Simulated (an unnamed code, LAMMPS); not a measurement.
# Rapidly quenched Fe84P16 (at. %) (62 atoms): cheaper and dearer calculations compared, part 3 of 3

Aim: see how far forces, energy and pressure of rapidly quenched Fe84P16 (at. %) (62 atoms) move when the settings change, and what each change costs. A setting counts as converged where the r.m.s. difference of forces stays under 1 % of the r.m.s. force.

unnamed code; Kohn-Sham DFT, PBE, PAW (set soft_2), plane waves.

The cell: 52 Fe and 10 P. The quench rate of 50 K/ps is many orders above laboratory rates. The starting topology of bonds comes from the classical model.

So far. Step 6 (Cutoff 600 eV): Forces differ from the reference by 0.68 meV/Å r.m.s., 0.12 % of their size, well within a tolerance of 1 %; the energy by -2.9 meV/atom. It took 8 min and 48 cycles; the reference's time can't be set against it, since the two runs asked for unlike analyses. Step 7 (Functional revPBE): Forces differ from the reference by 50 meV/Å r.m.s., 8.7 % of their size; the pressure by +3.8 GPa.

## Step 9: What the reference run shows

With the settings judged, the reference run is read for its physics.

Neighbours are counted within 3.23 Å (Fe-Fe), 2.88 Å (Fe-P).

Length of the force by element and coordination:

| element | coordination | atoms | mean length of the force (eV/Å) | spread | least | most |
| --- | --- | --- | --- | --- | --- | --- |
| Fe | all | 52 | 0.943 | 0.394 | 0.334 | 2.03 |
| Fe | 10 | 2 | 1.03 | 0.223 | 0.807 | 1.25 |
| Fe | 11 | 12 | 1.13 | 0.408 | 0.564 | 1.82 |
| Fe | 12 | 18 | 0.883 | 0.418 | 0.373 | 2.03 |
| Fe | 13 | 15 | 0.846 | 0.289 | 0.334 | 1.31 |
| Fe | 14 | 3 | 0.902 | 0.511 | 0.440 | 1.61 |
| Fe | 15 | 2 | 1.09 | 0.238 | 0.850 | 1.33 |
| P | all | 10 | 0.812 | 0.291 | 0.348 | 1.19 |
| P | 4 | 1 | 0.504 | 0 | 0.504 | 0.504 |
| P | 5 | 4 | 1.03 | 0.162 | 0.759 | 1.19 |
| P | 6 | 4 | 0.783 | 0.256 | 0.348 | 1.01 |
| P | 7 | 1 | 0.374 | 0 | 0.374 | 0.374 |

Magnetic moments by element and coordination:

| element | coordination | atoms | mean moment (μB) | spread | least | most |
| --- | --- | --- | --- | --- | --- | --- |
| Fe | all | 52 | 2.25 | 0.24 | 1.70 | 2.63 |
| Fe | 10 | 2 | 2.25 | 0.219 | 2.03 | 2.46 |
| Fe | 11 | 12 | 2.13 | 0.245 | 1.70 | 2.48 |
| Fe | 12 | 18 | 2.22 | 0.196 | 1.92 | 2.58 |
| Fe | 13 | 15 | 2.34 | 0.241 | 1.82 | 2.60 |
| Fe | 14 | 3 | 2.49 | 0.0989 | 2.42 | 2.63 |
| Fe | 15 | 2 | 2.40 | 0.150 | 2.25 | 2.55 |
| P | all | 10 | -0.0916 | 0.0126 | -0.118 | -0.0742 |
| P | 4 | 1 | -0.0834 | 0 | -0.0834 | -0.0834 |
| P | 5 | 4 | -0.0877 | 0.0101 | -0.102 | -0.0742 |
| P | 6 | 4 | -0.100 | 0.0127 | -0.118 | -0.0832 |
| P | 7 | 1 | -0.0808 | 0 | -0.0808 | -0.0808 |

Density of states as counts of states in windows of 1 eV (from the Fermi level), total and the larger projections:

| from (eV) | to (eV) | total up | total down | Fe d | Fe s | P p |
| --- | --- | --- | --- | --- | --- | --- |
| -18 | -13 | 0.0 | 0.0 | 0.0 | 0.0 | 0.0 |
| -13 | -12 | 0.1 | 0.2 | 0.0 | 0.1 | 0.0 |
| -12 | -11 | 3.6 | 4.1 | 0.4 | 2.1 | 0.2 |
| -11 | -10 | 6.1 | 5.7 | 1.0 | 1.7 | 0.5 |
| -10 | -9 | 0.2 | 0.0 | 0.0 | 0.0 | 0.0 |
| -9 | -8 | 0.0 | 0.0 | 0.0 | 0.0 | 0.0 |
| -8 | -7 | 1.3 | 0.7 | 0.1 | 1.6 | 0.1 |
| -7 | -6 | 4.1 | 3.1 | 0.6 | 4.8 | 1.3 |
| -6 | -5 | 12.6 | 8.4 | 5.2 | 8.1 | 6.8 |
| -5 | -4 | 30.9 | 11.3 | 25.5 | 8.0 | 7.6 |
| -4 | -3 | 55.0 | 17.6 | 57.5 | 6.4 | 6.7 |
| -3 | -2 | 62.5 | 31.8 | 80.9 | 4.8 | 5.4 |
| -2 | -1 | 65.4 | 50.0 | 104.5 | 3.1 | 3.6 |
| -1 | 0 | 49.9 | 43.1 | 83.4 | 2.9 | 3.3 |
| 0 | 1 | 16.2 | 42.2 | 48.4 | 2.9 | 4.5 |
| 1 | 2 | 10.9 | 65.6 | 65.5 | 3.3 | 4.7 |
| 2 | 3 | 8.8 | 31.2 | 27.0 | 4.3 | 4.9 |
| 3 | 4 | 6.3 | 11.4 | 6.1 | 4.4 | 2.5 |
| 4 | 5 | 7.3 | 7.5 | 2.9 | 4.5 | 1.5 |

The stored curve holds about 468 of the 882 electrons; the rest, give or take the few that broadening carries across the Fermi level, lie in deeper levels below its range.

The levels nearest the highest filled one (over half full), pooled over k-points and spins:

| level less the highest filled one (eV) | occupation |
| --- | --- |
| -0.0091 | 0.561 |
| -0.0089 | 0.56 |
| -0.0049 | 0.538 |
| -0.0048 | 0.537 |
| -0.0014 | 0.518 |
| 0 | 0.51 |
| 0.0024 | 0.496 |
| 0.0029 | 0.493 |
| 0.0047 | 0.483 |
| 0.0051 | 0.481 |
| 0.007 | 0.471 |
| 0.008 | 0.465 |

Spin density in the ac plane at fractional y = 0.625, with atoms of Fe and P within 0.2 Å of it.

Ten even steps from '_' (0.0 e/Å³) to '@' (4.1 e/Å³), each cell a mean:
```
____________----..________--++::____________________
____________::--..__________________________________
____________....____________________________________
____________________________________________________
____________________________________________________
____________________________________________________
____________________________________________________
____________________________________________________
____________________________________________________
____________________________________________________
____________________________________________________
____________________________________________..______
____________________________________________....____
____....__________..==--____________________________
__..==**::________::##++..__________________________
__..==##::__________::..________....________________
____....________________________==##--______________
______________________________..**@@==______________
________________________________..::..______________
______________..____________________________________
____________________________________________________
____________________________________________________
__________________________....______________________
__________________________==##--____________________
```
Columns run along a (9.4 Å), rows up along c (9.4 Å). Atoms in or near the plane, at fractional coordinates: Fe at (0.66, 0.28), Fe at (0.54, 0.00), Fe at (0.41, 0.39), Fe at (0.12, 0.36), P at (0.26, 0.56), P at (0.62, 0.52).

Electrostatic potential energy in the ac plane at fractional y = 0.625, with atoms of Fe and P within 0.2 Å of it. With pseudopotentials it is smooth inside the atoms' cores, unlike the true potential.

Ten even steps from '0' (-41 eV) to '9' (19 eV), each cell a mean:
```
89998521379851016899899998
99998521379975458888889999
99999754689988889875589999
99999988898888999863479999
99999999998888999876689999
99999999999889999988899999
99999999999999999999999999
99999988999999999999999999
99998634689999988999999999
99997200279999854589999999
99997100279998500168987789
99998411588898400058853479
99888877764578621378842368
97435898720147876789865579
84001699610037988889988899
84001699741258974358999999
86324899876689840015998788
98878988889999840015887568
99999875689999963237987568
88999864479999997789998788
87899876689999999999999999
88899998899998789999999999
88999988899963237999999999
89999754689840015899889998
```
Columns run along a (9.4 Å; values clipped at the 3rd and 97th percentile), rows up along c (9.4 Å). Atoms in or near the plane, at fractional coordinates: Fe at (0.66, 0.28), Fe at (0.54, 0.00), Fe at (0.41, 0.39), Fe at (0.12, 0.36), P at (0.26, 0.56), P at (0.62, 0.52).

The cell holds a total moment of 116 μB; no search proves this magnetic order the lowest. Within 0.4 eV of the Fermi level the largest share is Fe d (89 % of the projected weight).

## Step 10: Local order

Bonds and neighbours are counted at the geometry of the runs.

Density 6.49 g/cm³, 13.26 Å³ an atom.

g(r), total and by pair (bins of 0.1 Å):

| r (Å) | total | Fe-Fe | Fe-P | P-P |
| --- | --- | --- | --- | --- |
| 1.95 | 0.00 | 0.00 | 0.00 | 0.00 |
| 2.05 | 0.08 | 0.00 | 0.29 | 0.00 |
| 2.15 | 0.15 | 0.00 | 0.54 | 0.00 |
| 2.25 | 1.22 | 0.96 | 1.99 | 0.00 |
| 2.35 | 2.71 | 2.53 | 3.45 | 0.00 |
| 2.45 | 3.39 | 3.61 | 3.15 | 0.00 |
| 2.55 | 2.88 | 3.57 | 1.35 | 0.00 |
| 2.65 | 2.29 | 2.76 | 1.27 | 0.00 |
| 2.75 | 1.75 | 2.49 | 0.00 | 0.00 |
| 2.85 | 1.43 | 2.03 | 0.00 | 0.00 |
| 2.95 | 0.97 | 1.39 | 0.00 | 0.00 |
| 3.05 | 0.52 | 0.69 | 0.14 | 0.00 |
| 3.15 | 0.34 | 0.29 | 0.13 | 3.98 |
| 3.25 | 0.19 | 0.09 | 0.00 | 4.95 |
| 3.35 | 0.33 | 0.17 | 0.11 | 6.99 |
| 3.45 | 0.40 | 0.20 | 0.32 | 6.56 |
| 3.55 | 0.49 | 0.27 | 0.89 | 2.11 |
| 3.65 | 0.77 | 0.47 | 1.32 | 2.96 |
| 3.75 | 0.80 | 0.52 | 1.43 | 1.86 |
| 3.85 | 0.94 | 0.62 | 1.70 | 1.77 |
| 3.95 | 0.90 | 0.81 | 1.13 | 0.85 |
| 4.05 | 1.10 | 1.06 | 1.31 | 0.00 |
| 4.15 | 1.24 | 1.40 | 0.95 | 0.00 |
| 4.25 | 1.13 | 1.28 | 0.77 | 0.73 |
| 4.35 | 1.11 | 1.30 | 0.73 | 0.00 |
| 4.45 | 1.11 | 1.37 | 0.51 | 0.65 |
| 4.55 | 1.53 | 1.59 | 1.40 | 1.28 |
| 4.65 | 1.07 | 1.10 | 1.04 | 0.60 |

Bonds by pair of elements; cutoffs follow the first minimum of g(r), held within bounds set by covalent radii, and pairs that aren't listed don't count as bonded:

| pair A-B | cutoff (Å) | bonds | mean length (Å) | spread (Å) | shortest (Å) | B about A | A about B |
| --- | --- | --- | --- | --- | --- | --- | --- |
| Fe-Fe | 3.23 | 290 | 2.65 | 0.222 | 2.21 | 11.2 | 11.2 |
| Fe-P | 2.88 | 55 | 2.40 | 0.138 | 2.09 | 1.06 | 5.5 |

How many atoms have how many bonded neighbours:

| element | mean | 4 | 5 | 6 | 7 | 10 | 11 | 12 | 13 | 14 | 15 |
| --- | --- | --- | --- | --- | --- | --- | --- | --- | --- | --- | --- |
| Fe | 12.2 | 0 | 0 | 0 | 0 | 2 | 12 | 18 | 15 | 3 | 2 |
| P | 5.5 | 1 | 4 | 4 | 1 | 0 | 0 | 0 | 0 | 0 | 0 |

Bond angles (no mean is given where the spread exceeds 20°):

| angle | count | mean (°) | spread (°) |
| --- | --- | --- | --- |
| Fe-P-Fe | 127 | - | - |

Bond length by coordination (bonds to H left out):

| element | coordination | atoms | mean bond length (Å) |
| --- | --- | --- | --- |
| Fe | 10 | 2 | 2.56 |
| Fe | 11 | 12 | 2.60 |
| Fe | 12 | 18 | 2.62 |
| Fe | 13 | 15 | 2.65 |
| Fe | 14 | 3 | 2.69 |
| Fe | 15 | 2 | 2.74 |
| P | 4 | 1 | 2.40 |
| P | 5 | 4 | 2.37 |
| P | 6 | 4 | 2.44 |
| P | 7 | 1 | 2.39 |

For some of the pairs, g(r) has its first main peak near 2.5 Å (Fe-Fe), 2.4 Å (Fe-P) and 3.4 Å (P-P). By these cutoffs 35 % of Fe atoms have 12 and 40 % of P atoms have 5 and as many 6 bonded neighbours.

A closer look about Fe51, which has 14 bonded neighbours where the commonest count for Fe is 12: 15 atoms, nearest first, numbered in the order of the input, with positions taken from that point.

| atom | x | y | z | distance (Å) | bonds | moment (μB) | Fx | Fy | Fz (eV/Å) |
| --- | --- | --- | --- | --- | --- | --- | --- | --- | --- |
| Fe51 | 0.00 | 0.00 | 0.00 | 0.00 | 14 | 2.42 | 0.06 | -1.39 | -0.81 |
| Fe27 | -0.64 | 1.86 | 0.99 | 2.20 | 11 | 1.95 | 0.43 | 0.37 | 0.44 |
| Fe41 | 1.68 | 1.72 | -0.63 | 2.49 | 13 | 2.42 | 0.60 | -0.62 | 0.49 |
| Fe28 | 1.23 | -2.03 | 0.78 | 2.50 | 13 | 2.34 | -0.34 | -0.62 | -0.35 |
| Fe48 | 0.68 | 0.13 | 2.44 | 2.53 | 13 | 2.53 | 0.25 | -0.35 | 0.39 |
| Fe40 | -1.77 | -0.06 | -1.86 | 2.57 | 11 | 1.81 | 0.58 | 0.20 | -1.68 |
| Fe44 | 0.17 | -1.82 | -1.82 | 2.58 | 13 | 1.83 | 0.38 | -0.39 | 1.20 |
| Fe1 | -2.23 | -1.32 | -0.09 | 2.59 | 12 | 2.11 | 1.03 | 0.32 | 1.03 |
| Fe18 | 0.69 | 0.71 | -2.57 | 2.75 | 12 | 2.50 | -0.59 | 0.05 | -0.29 |
| Fe33 | 2.68 | -0.09 | 0.67 | 2.76 | 13 | 2.53 | 0.12 | 0.73 | 0.58 |
| Fe6 | -0.93 | 2.27 | -1.36 | 2.80 | 14 | 2.42 | 0.38 | 0.48 | -0.23 |
| Fe3 | -1.94 | 0.18 | 2.19 | 2.93 | 12 | 2.46 | -0.50 | 0.09 | 0.48 |
| Fe49 | -1.12 | -2.07 | 1.88 | 3.01 | 11 | 1.70 | 1.42 | 0.18 | -0.27 |
| Fe5 | -2.84 | 1.09 | -0.21 | 3.05 | 15 | 2.25 | 0.24 | 0.89 | 0.95 |
| Fe9 | 2.59 | -0.90 | -1.53 | 3.14 | 15 | 2.55 | -0.59 | -0.16 | -0.59 |

The column of bonds counts only the pairs Fe-Fe within 3.23 Å, Fe-P within 2.88 Å; other neighbours, such as metal atoms beside each other in a compound, aren't counted, and periodic images can show an atom twice.

## Step 11: Outcome

* free energy per atom: -3879.5540 eV/atom
* pressure: -4.479 GPa
* r.m.s. force component: 0.5763 eV/Å
* wall time of the 5 DFT runs: 24 min

What this shows: Tightening the reference moves its forces by 0.12 % with a cutoff of 600 eV, within the tolerance. No finished run tests a denser k-mesh on its own, so convergence there is open, and in a cell without a clear gap sampling can be the largest error. Of the other numerical variants, cutoff 300 eV (15 %) lies over 1 %. Among the changes of functional, dispersion, potentials or spin set against this reference, functional PBEsol moves the forces most, by 80 meV/Å r.m.s. (14 %).

118 levels are partly filled, by over 2 % (on the run's k-points): no clear gap opens at this level. Levels of broken or missing bonds inside a gap of the host would look the same. The cell holds a total moment of 116 μB; no search proves this magnetic order the lowest. With the cutoffs above, 35 % of Fe atoms have 12 and 40 % of P atoms have 5 and as many 6 bonded neighbours.

Caveats: In the spin-polarised runs the search for a state of lower energy was switched off. The force components of 0.58 eV/Å r.m.s. come partly from thermal motion and partly from the difference between the classical potential and DFT. The run was spin polarised, started with 52 parallel moments, ending at 116.2 μB in the cell; that starting order needn't be the real material's, and it bears on forces, charges and levels. The pressure of -4.5 GPa is that of one thermal frame, in which the classical model's bond lengths enter as well as the volume, without the kinetic term.

Measured cost of this study's runs, whether or not they are used above (Fe26P5, 62 atoms), on shared hosts:

| program | run | level | k-mesh | cutoff | hardware | wall time |
| --- | --- | --- | --- | --- | --- | --- |
| unnamed code | SCF and DOS | PBE, spin-polarised | 2×2×2 | 420 eV | 8 threads of Intel Xeon Platinum 8488C (Sapphire Rapids) | 5 min |
| unnamed code | SCF and DOS | PBEsol, spin-polarised | 2×2×2 | 420 eV | 8 threads of Intel Xeon Platinum 8488C (Sapphire Rapids) | 4.3 min |
| unnamed code | SCF and DOS (altered settings) | PBE, spin-polarised | 2×2×2 | 300 eV | 8 threads of Intel Xeon Platinum 8488C (Sapphire Rapids) | 2.7 min |
| unnamed code | SCF and DOS | PBE, spin-polarised | 2×2×2 | 600 eV | 8 threads of Intel Xeon Platinum 8488C (Sapphire Rapids) | 8 min |
| unnamed code | SCF and DOS | revPBE, spin-polarised | 2×2×2 | 420 eV | 8 threads of Intel Xeon Platinum 8488C (Sapphire Rapids) | 4.3 min |

[Logs are printed without paths, hosts, clocks, repeated set-up lines and the standing remarks that a program may print on its own settings, such as how far it seeks lower states.]

[Hosts, paths, dates, database ids (printed as entryN), source tags and the programs' standing remarks are cut or masked in the printed files.]
